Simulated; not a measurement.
Entries from a set of simulations; values are calculated unless marked as measured.

```xyz
3
Lattice="3.176 0.000 0.000 0.000 3.176 0.000 0.000 0.000 33.087" Properties=species:S:1:pos:R:3 subject="λ, α²F and ρ(T) of Mg-Sc-Mg stack of (100) layers" method="DFT PBEsol, scalar-relativistic, plane waves, PAW" program="unnamed code" settings_of_one_run="cutoff 420 eV, 12×12×1 k-mesh, Methfessel-Paxton occupations, smearing width 0.2 eV, 16×16×1 scattering mesh, 4×4×1 q-mesh" cost="8 runs, 23 min in all on 4 threads of Arm Neoverse V1, shared host (the runs of this entry)" notes="Values taken over the cell’s volume include its vacuum. The program’s warnings: eigensolver not converged and symmetry narrowed by fft grid. The resistivity is not converged: the component that moves most changes by 13 % between the two finest meshes at 300 K. The structure is a hand-built model. In the run quoted no mode is imaginary at the wavevectors of the 4×4×1 mesh; wavevectors off that mesh are interpolated. Only scattering by harmonic phonons counts; impurities, grain boundaries and thermal expansion are left out. The structure was built by hand as an ordered model, and its stability against other phases was not tested." run="PBEsol, q 4×4×1, k 12×12×1, scattering 16×16×1" coupling_constant_lambda="0.425" log_mean_phonon_energy_omega_log="15.6 meV" states_at_the_fermi_level="1.73 states/eV/spin/cell" sheet_resistance_at_300_k="263 Ω per square" change_between_its_two_finest_scattering_meshes="λ 7 %, resistivity at 300 K 13 %" time_of_that_run="13 min"
Mg    0.000    0.000    5.667
Sc    1.588    1.588    7.822
Mg    0.000    0.000    9.977
```

[Logs are printed without paths, hosts, clocks, repeated set-up lines and the standing remarks that a program may print on its own settings, such as how far it seeks lower states.]

[Hosts, paths, dates, database ids (printed as entryN), source tags and the programs' standing remarks are cut or masked in the printed files.]
